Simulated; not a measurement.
# The stack of 1T-HfS2 under 1T-CaF2, shifted by two thirds of the diagonal under a gate

Wanted: Fermi level and gate voltage of the stack of 1T-HfS2 under 1T-CaF2, shifted by two thirds of the diagonal as it is charged.

Main program and level: unnamed code; plane-wave DFT, PBE-D3(BJ), built-in PAW, in the first sound run; inputs show where later runs differ.

## (1) The structure

The cell holds 6 atoms: 2 S, 1 Hf, 2 F and 1 Ca. Its edges and angles: a = 3.610 Å, b = 3.610 Å, c = 46.800 Å, α = 90.0°, β = 90.0°, γ = 120.0°. Regions: layer 1: 1T-HfS2, 3 atoms (2 S and 1 Hf); layer 2: 1T-CaF2, 3 atoms (2 F and 1 Ca). Vacuum lies along c.

## (2) Relaxing the slab

The starting cell is a guess, so the in-plane lattice and the atoms are relaxed first, with the slab cut off from its images along the normal.

input.yaml reads:

```yaml
crystal:
  lattice:
    - [3.61, 0.0, 0.0]
    - [-1.805, 3.1263517077, 0.0]
    - [0.0, 0.0, 46.8001044218]
  atoms:
    - { symbol: S, position: [0.6666666667, 0.3333333333, 0.4155973633] }
    - { symbol: Hf, position: [0.0, 0.0, 0.4499152268] }
    - { symbol: S, position: [0.3333333333, 0.6666666667, 0.4842330903] }
    - { symbol: F, position: [0.3333333333, 0.6666666667, 0.5451303903] }
    - { symbol: Ca, position: [0.6666666667, 0.3333333333, 0.5647665135] }
    - { symbol: F, position: [0.0, 0.0, 0.5844026367] }
  periodic: [true, true, false]
kpoints:
  mp_grid: { grid: [12, 12, 1] }
hamiltonian:
  xc: pbe
  dispersion: d3bj
scf:
  occupations: { method: fermi_dirac, width: 0.05 }
  convergence: { dr2_threshold: 1.0e-09 }
relax:
  f_tol: 0.004
  max_steps: 90
  cell: {}
output:
  write_potential: true
  write_density: true
  volumetric_format: npy
```

On the command line:

```sh
dft run input.yaml --threads 8 --pin off --max-ram 12288MiB --backend cpu --events-out ev --progress --plain --runs-dir out
```

Numbers of over 12 decimals in the logs are rounded to 6 here.

Output:

```text
Warning: relax.cell: scf.convergence.dr2_threshold = 1e-9 eV is looser than the 1.87257888237e-10 eV advised for a relaxation that steers and ends on the stress (1e-10 eV for each atom of the cell: 6, times the square of relax.cell.stress_2d_tol = 0.05 N/m over 17.9 Å (the atoms' height at the walk's start and 5 Å past either face), 2.793e-2 GPa, over a crystal's default 0.05). What an SCF threshold leaves in a stress goes as its square root, and in the free energy as the threshold itself, and one threshold admits the most on a small cell: [figures from the program's tests cut] Set scf.convergence.dr2_threshold to 1.87257888237e-10 eV or tighter. [rest of the remark cut]
Engine: dft, aarch64-unknown-linux-gnu
Pseudopotentials: kind: paw
Pseudopotential: S, paw, valence charge 6, recommended cutoff 420 eV (normal), S.paw
Pseudopotential: Hf, paw, valence charge 26, recommended cutoff 420 eV (normal), Hf.paw
Pseudopotential: F, paw, valence charge 7, recommended cutoff 420 eV (normal), F.paw
Pseudopotential: Ca, paw, valence charge 10, recommended cutoff 420 eV (normal), Ca.paw
Functional definition: PBE
  parameter kappa = 0.804
  parameter beta = 0.066725
  exchange = pbe_x(kappa = kappa, mu = beta*pi^2/3)
  correlation = pbe_c(beta = beta)
Crystal: 6 atoms, lattice volume = 528.192 Å³
Basis set: ecut = 420 eV, 10201 PW (Γ), exchange–correlation on 50×50×640 points (8 copies of the dense FFT grid, shifted against one another)
Bands: 38, of which v1, the nominal top of the filled ones, is band 31 counted from 1 (30 counted from 0)
Symmetry: 6 space group operations
Space group: P3m1 (ITA 156), of the structure as read, at distance tolerance 8.1e-5 Å
k-points: 19 of 144 (time reversal used)
Non-local potential: S, projectors of the file, l = 0: 2, l = 1: 2, l = 2: 2
Non-local potential: Hf, projectors of the file, l = 0: 3, l = 1: 2, l = 2: 2, l = 3: 3
Non-local potential: F, projectors of the file, l = 0: 2, l = 1: 2, l = 2: 1
Non-local potential: Ca, projectors of the file, l = 0: 3, l = 1: 2, l = 2: 2
PAW form: soft (Blöchl's): semilocal exchange-correlation on the pseudo side does not see the compensation charge
PAW one-centre angular grid: S, 110 points (default); XC on 64 Gauss nodes
PAW one-centre angular grid: Hf, 590 points (default); XC on 64 Gauss nodes
PAW one-centre angular grid: F, 110 points (default); XC on 64 Gauss nodes
PAW one-centre angular grid: Ca, 110 points (default); XC on 64 Gauss nodes
Initial density: superposition of atomic densities (neutral atoms: chi_scale 0, normalization atom), corrected by the library's trained network
Initial wavefunctions: pseudopotential atomic-orbital guess
Functional: x = pbe(κ = 0.804, μ = 0.219515), c = pbe(β = 0.066725)
SCF iter   1: F=—  HF=-20970.349593 eV  |F-HF|=—  |Δ(HF+E_count)|=         —  Δρ=1.05e-3  dr2=1.74e-2  ethr=1.77e-3  ⟨swp⟩=18.2  Hψ=5440  notcnv=0  defer=8
preconditioner: auto → Resta (q_TF=auto, 1.909 Å⁻¹)  ε∞=1.7  [insulator: Δε(μ)=0.790 eV  Ē_g=13.935 eV  σ=0.050 eV  W_gap=1.00  n_scr=28 (ndim 8)  ℏωp=11.7 eV  f_vac=0.768  D(μ)=0.00/eV (n_scr^D=0)  ε∞_Penn≈1.7  vacuum switching on, ρ_ref=1.4e-2 e/Å³]
SCF iter   2: F=—  HF=-20970.353524 eV  |F-HF|=—  |Δ(HF+E_count)|=   3.93e-3  Δρ=1.05e-3  dr2=4.00e-2  ethr=2.80e-5  ⟨swp⟩=3.8  Hψ=1836  notcnv=0  defer=33
SCF iter   3: F=—  HF=-20970.349828 eV  |F-HF|=—  |Δ(HF+E_count)|=   3.70e-3  Δρ=5.14e-4  dr2=4.94e-3  ethr=2.80e-5  ⟨swp⟩=3.2  Hψ=1086  notcnv=0  defer=33
SCF iter   4: F=—  HF=-20970.349711 eV  |F-HF|=—  |Δ(HF+E_count)|=   1.17e-4  Δρ=3.15e-4  dr2=5.61e-4  ethr=7.97e-6  ⟨swp⟩=2.8  Hψ=1170  notcnv=0  defer=33
SCF iter   5: F=—  HF=-20970.349764 eV  |F-HF|=—  |Δ(HF+E_count)|=   5.28e-5  Δρ=1.30e-4  dr2=6.11e-5  ethr=9.04e-7  ⟨swp⟩=2.8  Hψ=1201  notcnv=0  defer=33
SCF iter   6: F=—  HF=-20970.349927 eV  |F-HF|=—  |Δ(HF+E_count)|=   1.63e-4  Δρ=4.47e-5  dr2=1.91e-5  ethr=9.86e-8  ⟨swp⟩=2.9  Hψ=1412  notcnv=0  defer=33
SCF iter   7: F=—  HF=-20970.349927 eV  |F-HF|=—  |Δ(HF+E_count)|=   3.55e-7  Δρ=1.90e-5  dr2=1.35e-6  ethr=3.08e-8  ⟨swp⟩=2.7  Hψ=1097  notcnv=0  defer=33
SCF iter   8: F=—  HF=-20970.350029 eV  |F-HF|=—  |Δ(HF+E_count)|=   1.02e-4  Δρ=4.24e-6  dr2=8.68e-8  ethr=2.18e-9  ⟨swp⟩=3.5  Hψ=1743  notcnv=0  defer=33
SCF iter   9: F=—  HF=-20970.350029 eV  |F-HF|=—  |Δ(HF+E_count)|=   3.51e-8  Δρ=1.62e-6  dr2=8.39e-9  ethr=1.40e-10  ⟨swp⟩=2.9  Hψ=1490  notcnv=0  defer=33
SCF iter  10: F=—  HF=-20970.350029 eV  |F-HF|=—  |Δ(HF+E_count)|=   4.46e-8  Δρ=6.17e-7  dr2=1.37e-9  ethr=1.35e-11  ⟨swp⟩=3.0  Hψ=1429  notcnv=0  defer=33
SCF iter  11: F=-20970.350029 eV  HF=-20970.350029 eV  |F-HF|=8.00e-11  |Δ(HF+E_count)|=   1.11e-9  Δρ=2.19e-7  dr2=2.10e-10  ethr=1.61e-12  ⟨swp⟩=11.9  Hψ=5390  notcnv=0
SCF 1 converged in 11 iterations: F = -20970.350029 eV  dr2 = 2.10e-10
  greatest PAW one-centre occupation: 0.999 electrons in one spin orbital (limit 2), on the Hf atom at site 1 (counted from 0), in its partial waves of l = 0
relax step   1: F+E_penalty+E_count = -20970.35002918 eV  Δ(F+E_penalty+E_count) = +0.000e0 eV  max|allowed force component| = 1.879e0 eV/Å  Δτ_max = 0.0000 Å  P = -2.991 N/m  Ω = 528.192 Å³  fix = [c, alpha, beta]  reactions: c -0.000 N/m  (11 SCF iters, accepted)
Crystal: 6 atoms, lattice volume = 526.800 Å³
Basis set: ecut = 420 eV, 10153 PW (Γ), exchange–correlation on 50×50×640 points (8 copies of the dense FFT grid, shifted against one another)
Initial density: handed on by an earlier stage of this run
Initial wavefunctions: those handed on with the density
iter 1 solved again at ethr=3.66e-4 eV; its pass at ethr=3.10e-3 eV (dr2=2.27e-1 eV) is discarded
SCF iter   1: F=—  HF=-20970.679613 eV  |F-HF|=—  |Δ(HF+E_count)|=         —  Δρ=3.93e-3  dr2=2.88e-1  ethr=3.66e-4  ⟨swp⟩=3.4  Hψ=4560  notcnv=0
eigensolver tolerance schedule calibrated: the retry pair's looser diagonalisation under-reported the residual by θ = 0.21 (0.23/decade); ethr = c·dr2/N_el runs at the constant in force after the calibration composes with the one it found (an armed cap, an earlier calibration), c = 1.9e-2
preconditioner: auto → Resta (q_TF=auto, 1.910 Å⁻¹)  ε∞=1.7  [insulator: Δε(μ)=1.181 eV  Ē_g=14.079 eV  σ=0.050 eV  W_gap=1.00  n_scr=28 (ndim 8)  ℏωp=11.7 eV  f_vac=0.773  D(μ)=0.00/eV (n_scr^D=0)  ε∞_Penn≈1.7  vacuum switching on, ρ_ref=1.4e-2 e/Å³]
SCF iter   2: F=—  HF=-20970.631840 eV  |F-HF|=—  |Δ(HF+E_count)|=   4.78e-2  Δρ=2.20e-3  dr2=7.37e-2  ethr=8.90e-5  ⟨swp⟩=5.4  Hψ=2103  notcnv=0  defer=5
[...]
SCF iter   7: F=—  HF=-20970.639446 eV  |F-HF|=—  |Δ(HF+E_count)|=   8.48e-5  Δρ=4.43e-5  dr2=6.90e-6  ethr=6.26e-8  ⟨swp⟩=3.4  Hψ=1485  notcnv=0  defer=37
SCF iter   8: F=—  HF=-20970.639450 eV  |F-HF|=—  |Δ(HF+E_count)|=   4.21e-6  Δρ=1.31e-5  dr2=3.70e-7  ethr=1.11e-8  ⟨swp⟩=3.1  Hψ=1412  notcnv=0  defer=37
SCF iter   9: F=—  HF=-20970.639555 eV  |F-HF|=—  |Δ(HF+E_count)|=   1.05e-4  Δρ=4.12e-6  dr2=8.88e-8  ethr=5.97e-10  ⟨swp⟩=3.1  Hψ=1555  notcnv=0  defer=38
SCF iter  10: F=—  HF=-20970.639555 eV  |F-HF|=—  |Δ(HF+E_count)|=   3.52e-8  Δρ=1.65e-6  dr2=6.97e-9  ethr=1.43e-10  ⟨swp⟩=3.1  Hψ=1673  notcnv=0  defer=38
SCF iter  11: F=—  HF=-20970.639555 eV  |F-HF|=—  |Δ(HF+E_count)|=   6.08e-9  Δρ=5.32e-7  dr2=1.12e-9  ethr=1.12e-11  ⟨swp⟩=3.1  Hψ=1439  notcnv=0  defer=38
SCF iter  12: F=-20970.639555 eV  HF=-20970.639555 eV  |F-HF|=2.62e-10  |Δ(HF+E_count)|=  8.51e-10  Δρ=1.95e-7  dr2=5.92e-10  ethr=1.61e-12  ⟨swp⟩=11.4  Hψ=5411  notcnv=0
SCF 3 converged in 12 iterations: F = -20970.639555 eV  dr2 = 5.92e-10
relax step   3: F+E_penalty+E_count = -20970.63955546 eV  Δ(F+E_penalty+E_count) = -2.568e-2 eV  max|allowed force component| = 1.149e-1 eV/Å  Δτ_max = 0.1906 Å  P = -0.226 N/m  Ω = 527.845 Å³  energy of the carried Pulay correction = +1.006e-4 eV  fix = [c, alpha, beta]  reactions: c -0.000 N/m  (12 SCF iters, accepted)
[...]
relax step   4: F+E_penalty+E_count = -20970.64167076 eV  Δ(F+E_penalty+E_count) = -2.115e-3 eV  max|allowed force component| = 1.474e-2 eV/Å  Δτ_max = 0.0384 Å  P = -0.058 N/m  Ω = 527.188 Å³  energy of the carried Pulay correction = +2.916e-4 eV  fix = [c, alpha, beta]  reactions: c -0.000 N/m  (10 SCF iters, accepted)
[...]
relax step   5: F+E_penalty+E_count = -20970.64170460 eV  Δ(F+E_penalty+E_count) = -3.383e-5 eV  max|allowed force component| = 3.729e-3 eV/Å  Δτ_max = 0.0060 Å  P = -0.008 N/m  Ω = 527.239 Å³  energy of the carried Pulay correction = +2.767e-4 eV  fix = [c, alpha, beta]  reactions: c -0.000 N/m  (8 SCF iters, accepted)
Initial wavefunctions: pseudopotential atomic-orbital guess (no wavefunctions were taken with the density)
iter 1 solved again at ethr=6.35e-7 eV; its pass at ethr=3.10e-3 eV (dr2=3.94e-4 eV) is discarded
SCF iter   1: F=—  HF=-20970.641183 eV  |F-HF|=—  |Δ(HF+E_count)|=         —  Δρ=5.73e-6  dr2=4.61e-8  ethr=6.35e-7  ⟨swp⟩=5.4  Hψ=8502  notcnv=0
eigensolver tolerance schedule: the retry pair's looser diagonalisation over-reported the residual by 8553.04 of it (diagonalisation noise at an unbounded share of the residual, at the tolerance the schedule requests for it); recorded, not acted on — ethr = c·dr2/N_el stays at c = 1.0e-1
preconditioner: auto → Resta (q_TF=auto, 1.910 Å⁻¹)  ε∞=1.7  [insulator: Δε(μ)=1.186 eV  Ē_g=14.034 eV  σ=0.050 eV  W_gap=1.00  n_scr=28 (ndim 8)  ℏωp=11.7 eV  f_vac=0.768  D(μ)=0.00/eV (n_scr^D=0)  ε∞_Penn≈1.7  vacuum switching on, ρ_ref=1.4e-2 e/Å³]
SCF iter   2: F=—  HF=-20970.641427 eV  |F-HF|=—  |Δ(HF+E_count)|=   2.44e-4  Δρ=2.84e-6  dr2=7.33e-8  ethr=7.43e-11  ⟨swp⟩=6.2  Hψ=2929  notcnv=0
SCF iter   3: F=—  HF=-20970.641427 eV  |F-HF|=—  |Δ(HF+E_count)|=  7.06e-10  Δρ=1.94e-6  dr2=3.39e-8  ethr=7.43e-11  ⟨swp⟩=2.7  Hψ=1003  notcnv=0
SCF iter   4: F=—  HF=-20970.641427 eV  |F-HF|=—  |Δ(HF+E_count)|=  5.97e-10  Δρ=1.05e-6  dr2=1.31e-9  ethr=5.47e-11  ⟨swp⟩=2.4  Hψ=839  notcnv=0
SCF iter   5: F=-20970.641427 eV  HF=-20970.641427 eV  |F-HF|=1.75e-10  |Δ(HF+E_count)|=   1.55e-9  Δρ=3.74e-7  dr2=3.76e-10  ethr=1.61e-12  ⟨swp⟩=19.7  Hψ=6490  notcnv=0
SCF 6 converged in 5 iterations: F = -20970.641427 eV  dr2 = 3.76e-10
relax step   6: F+E_penalty+E_count = -20970.64142657 eV  Δ(F+E_penalty+E_count) = +2.780e-4 eV  max|allowed force component| = 3.729e-3 eV/Å  Δτ_max = 0.0000 Å  P = -0.012 N/m  Ω = 527.239 Å³  fix = [c, alpha, beta]  reactions: c -0.000 N/m  stress off target by 1.17e-2 N/m on what of the cell is left free  SCF on the basis re-selected at this cell (its energy is not comparable with the rows above)  (5 SCF iters)
basis re-selected at this cell: Δ(F+E_penalty+E_count) = +2.780e-4 eV, ΔP = -0.004 N/m vs the last step (what re-selecting the basis moved, of the pressure what is left beyond the Pulay correction that the steps carried, after the strain that the cell walked since its last selection, with what the two solves' SCF thresholds leave and, on support functions, any second-order correction that the steps lacked; it is no m [...]
WARN: The output density's exchange-correlation potential varies sharply where the density is thin. Do not read a vacuum level from v_tot or v_xc, or from such a field of the output density. On a cell that repeats whose density bears no net charge and no dipole along the vacuum's axis use v_es (v_loc + v_h of the components); under efield.dipole_correction with no amplitude use v_es + v_field, which holds any externa [...]
SCF converged after 5 iterations
Free energy (F): -20970.641427 eV
Harris-Foulkes:  -20970.641427 eV  (|F-HF|=1.75e-10)
Internal energy: -20970.641426 eV  (E = F + TS)
E sigma→0 (E₀):  -20970.641426 eV
Entropy (-TS):   -0.000000 eV (-0.000 meV/atom)
Fermi energy:    -5.704437 eV
--- Per-component energies (eV) ---
  E_band       = -1258.551616
  E_kinetic    = 1327.541974
  E_local      = -269780.204167  (includes V_loc(G=0)·N_el)
  E_nonlocal   = -976.721016
  E_hartree    = 133885.626874
  E_xc         = -792.744859
  E_vxc        = -818.791448  (∫ρ·V_xc dr)
  E_paw        = -9386.894411  (= ΣΔE_a)
  E_vpaw       = 1218.364671  (= ΣTr[D̂ρ^β])
  E_aug_tail   = 0.004113  (compensation charges beyond the density's cutoff)
  E_ewald      = 124753.809875
  E_disp       = -1.059810  (pairwise vdW)
  E_smearing   = -0.000000  (= −TS)
  E_closure    = -0.000000  (closes the sum)
  Σ components = -20970.641427   (vs F -20970.641427, Δ=0.00e0)
--- Forces (eV/Å), atoms counted from 1 ---
  atom   1  S      0.00000000     0.00000000    -0.00040229
  atom   2  Hf     0.00000000    -0.00000000    -0.00262461
  atom   3  S      0.00000000    -0.00000000     0.00372909
  atom   4  F     -0.00000000    -0.00000000     0.00144764
  atom   5  Ca     0.00000000     0.00000000    -0.00097007
  atom   6  F      0.00000000     0.00000000    -0.00117909
  max |Σ_I F_I| component: 6.76e-7 eV/Å
--- 2D stress c σ (N/m, compression-positive) ---
       -0.011720      -0.000000      -0.000000
       -0.000000      -0.011720      -0.000000
       -0.000000      -0.000000      -0.000000
  P = ½ c Tr σ = -0.0117 N/m
--- Band table (eV; the first three rows and the last of 19) ---
  k-point 0: bands = [... 27 lower, -8.8923, -7.1784, -6.2734, -6.2734, -4.2171, -4.2171, -3.5174, -1.6456, ... 3 higher]
  k-point 1: bands = [... 27 lower, -8.8502, -7.0087, -6.7952, -6.4786, -4.1949, -3.9602, -3.3590, -1.5068, ... 3 higher]
  k-point 2: bands = [... 27 lower, -8.7483, -7.8146, -6.8659, -6.7836, -4.3683, -3.4342, -2.9911, -1.4697, ... 3 higher]
  k-point 18: bands = [... 27 lower, -9.1308, -8.1955, -8.1248, -8.1144, -3.4353, -2.6699, -2.6469, -0.4867, ... 3 higher]
  the weakly bound empty levels are not read free of the cell's end (no_gap_told)
--- Relaxed structure (5 steps of the walk, 5 accepted, 1 SCFs on fresh bases) ---
  F+E_penalty+E_count = -20970.64142657 eV   max|allowed force component| = 3.729e-3 eV/Å   (the final SCF, on the basis selected at the relaxed cell)
  cell:  # Å, volume = 527.2394 Å³
    - [3.606743, -2.4106741341099295e-19, 0]
    - [-1.803371, 3.123531, 0]
    - [0, 0, 46.8001044218]
  atoms:
    - { symbol: S, position: [0.666667, 0.333333, 0.416069] }
    - { symbol: Hf, position: [-2.5284387015508725e-18, 0, 0.447280] }
    - { symbol: S, position: [0.333333, 0.666667, 0.478430] }
    - { symbol: F, position: [0.333333, 0.666667, 0.547178] }
    - { symbol: Ca, position: [0.666667, 0.333333, 0.567333] }
    - { symbol: F, position: [3.216484273905387e-18, 0, 0.587755] }
```

It took 31 s on 8 threads of Arm Neoverse V2, shared host; peak memory 1.3 GiB.

Relaxation path:

| step | energy less that of the first step (eV) | largest force component (eV/Å) | volume (Å³) |
| --- | --- | --- | --- |
| 1 | 0.0000 | 1.8787 | 528.19 |
| 2 | -0.2638 | 0.4673 | 526.80 |
| 3 | -0.2895 | 0.1149 | 527.85 |
| 4 | -0.2916 | 0.0147 | 527.19 |
| 5 | -0.2917 | 0.0037 | 527.24 |
| 6* | -0.2914 | 0.0037 | 527.24 |

Relaxation steps marked * repeat the geometry before them on a plane-wave basis chosen anew for their cell, so energy and pressure can jump there.

The run keeps the 6 symmetry operations that it works with, so distortions that break them were not tested.

| cell as run | before | after | change |
| --- | --- | --- | --- |
| a (Å) | 3.610 | 3.607 | -0.1 % |
| b (Å) | 3.610 | 3.607 | -0.1 % |

The atoms that moved most (Å, along periodic axes as changes of fractional coordinates times the final cell, across vacuum about the mean position):

| atom | dx | dy | dz | length |
| --- | --- | --- | --- | --- |
| S3 | 0.000 | 0.000 | -0.272 | 0.272 |
| F6 | 0.000 | 0.000 | 0.157 | 0.157 |
| Hf2 | 0.000 | 0.000 | -0.123 | 0.123 |
| Ca5 | 0.000 | 0.000 | 0.120 | 0.120 |
| F4 | 0.000 | 0.000 | 0.096 | 0.096 |
| S1 | 0.000 | 0.000 | 0.022 | 0.022 |

Final coordinates:

```xyz
6
Lattice="3.6067 0.0000 0.0000 -1.8034 3.1235 0.0000 0.0000 0.0000 46.8001" Properties=species:S:1:pos:R:3
S     1.8034    1.0412   19.4721
Hf    0.0000    0.0000   20.9328
S     0.0000    2.0824   22.3906
F     0.0000    2.0824   25.6080
Ca    1.8034    1.0412   26.5513
F     0.0000    0.0000   27.5070
```

The lattice constant a goes from 3.610 to 3.607 Å.

(Continued in part 2 of 4.)

[Logs are printed without paths, hosts, clocks, repeated set-up lines and the standing remarks that a program may print on its own settings, such as how far it seeks lower states.]

[Hosts, paths, dates, database ids (printed as entryN), source tags and the programs' standing remarks are cut or masked in the printed files.]

[Maps of the electrostatic potential energy from the program leave out the sawtooth potential of an applied field or a dipole correction, so their vacuum need not be flat; planar profiles and work functions include it.]
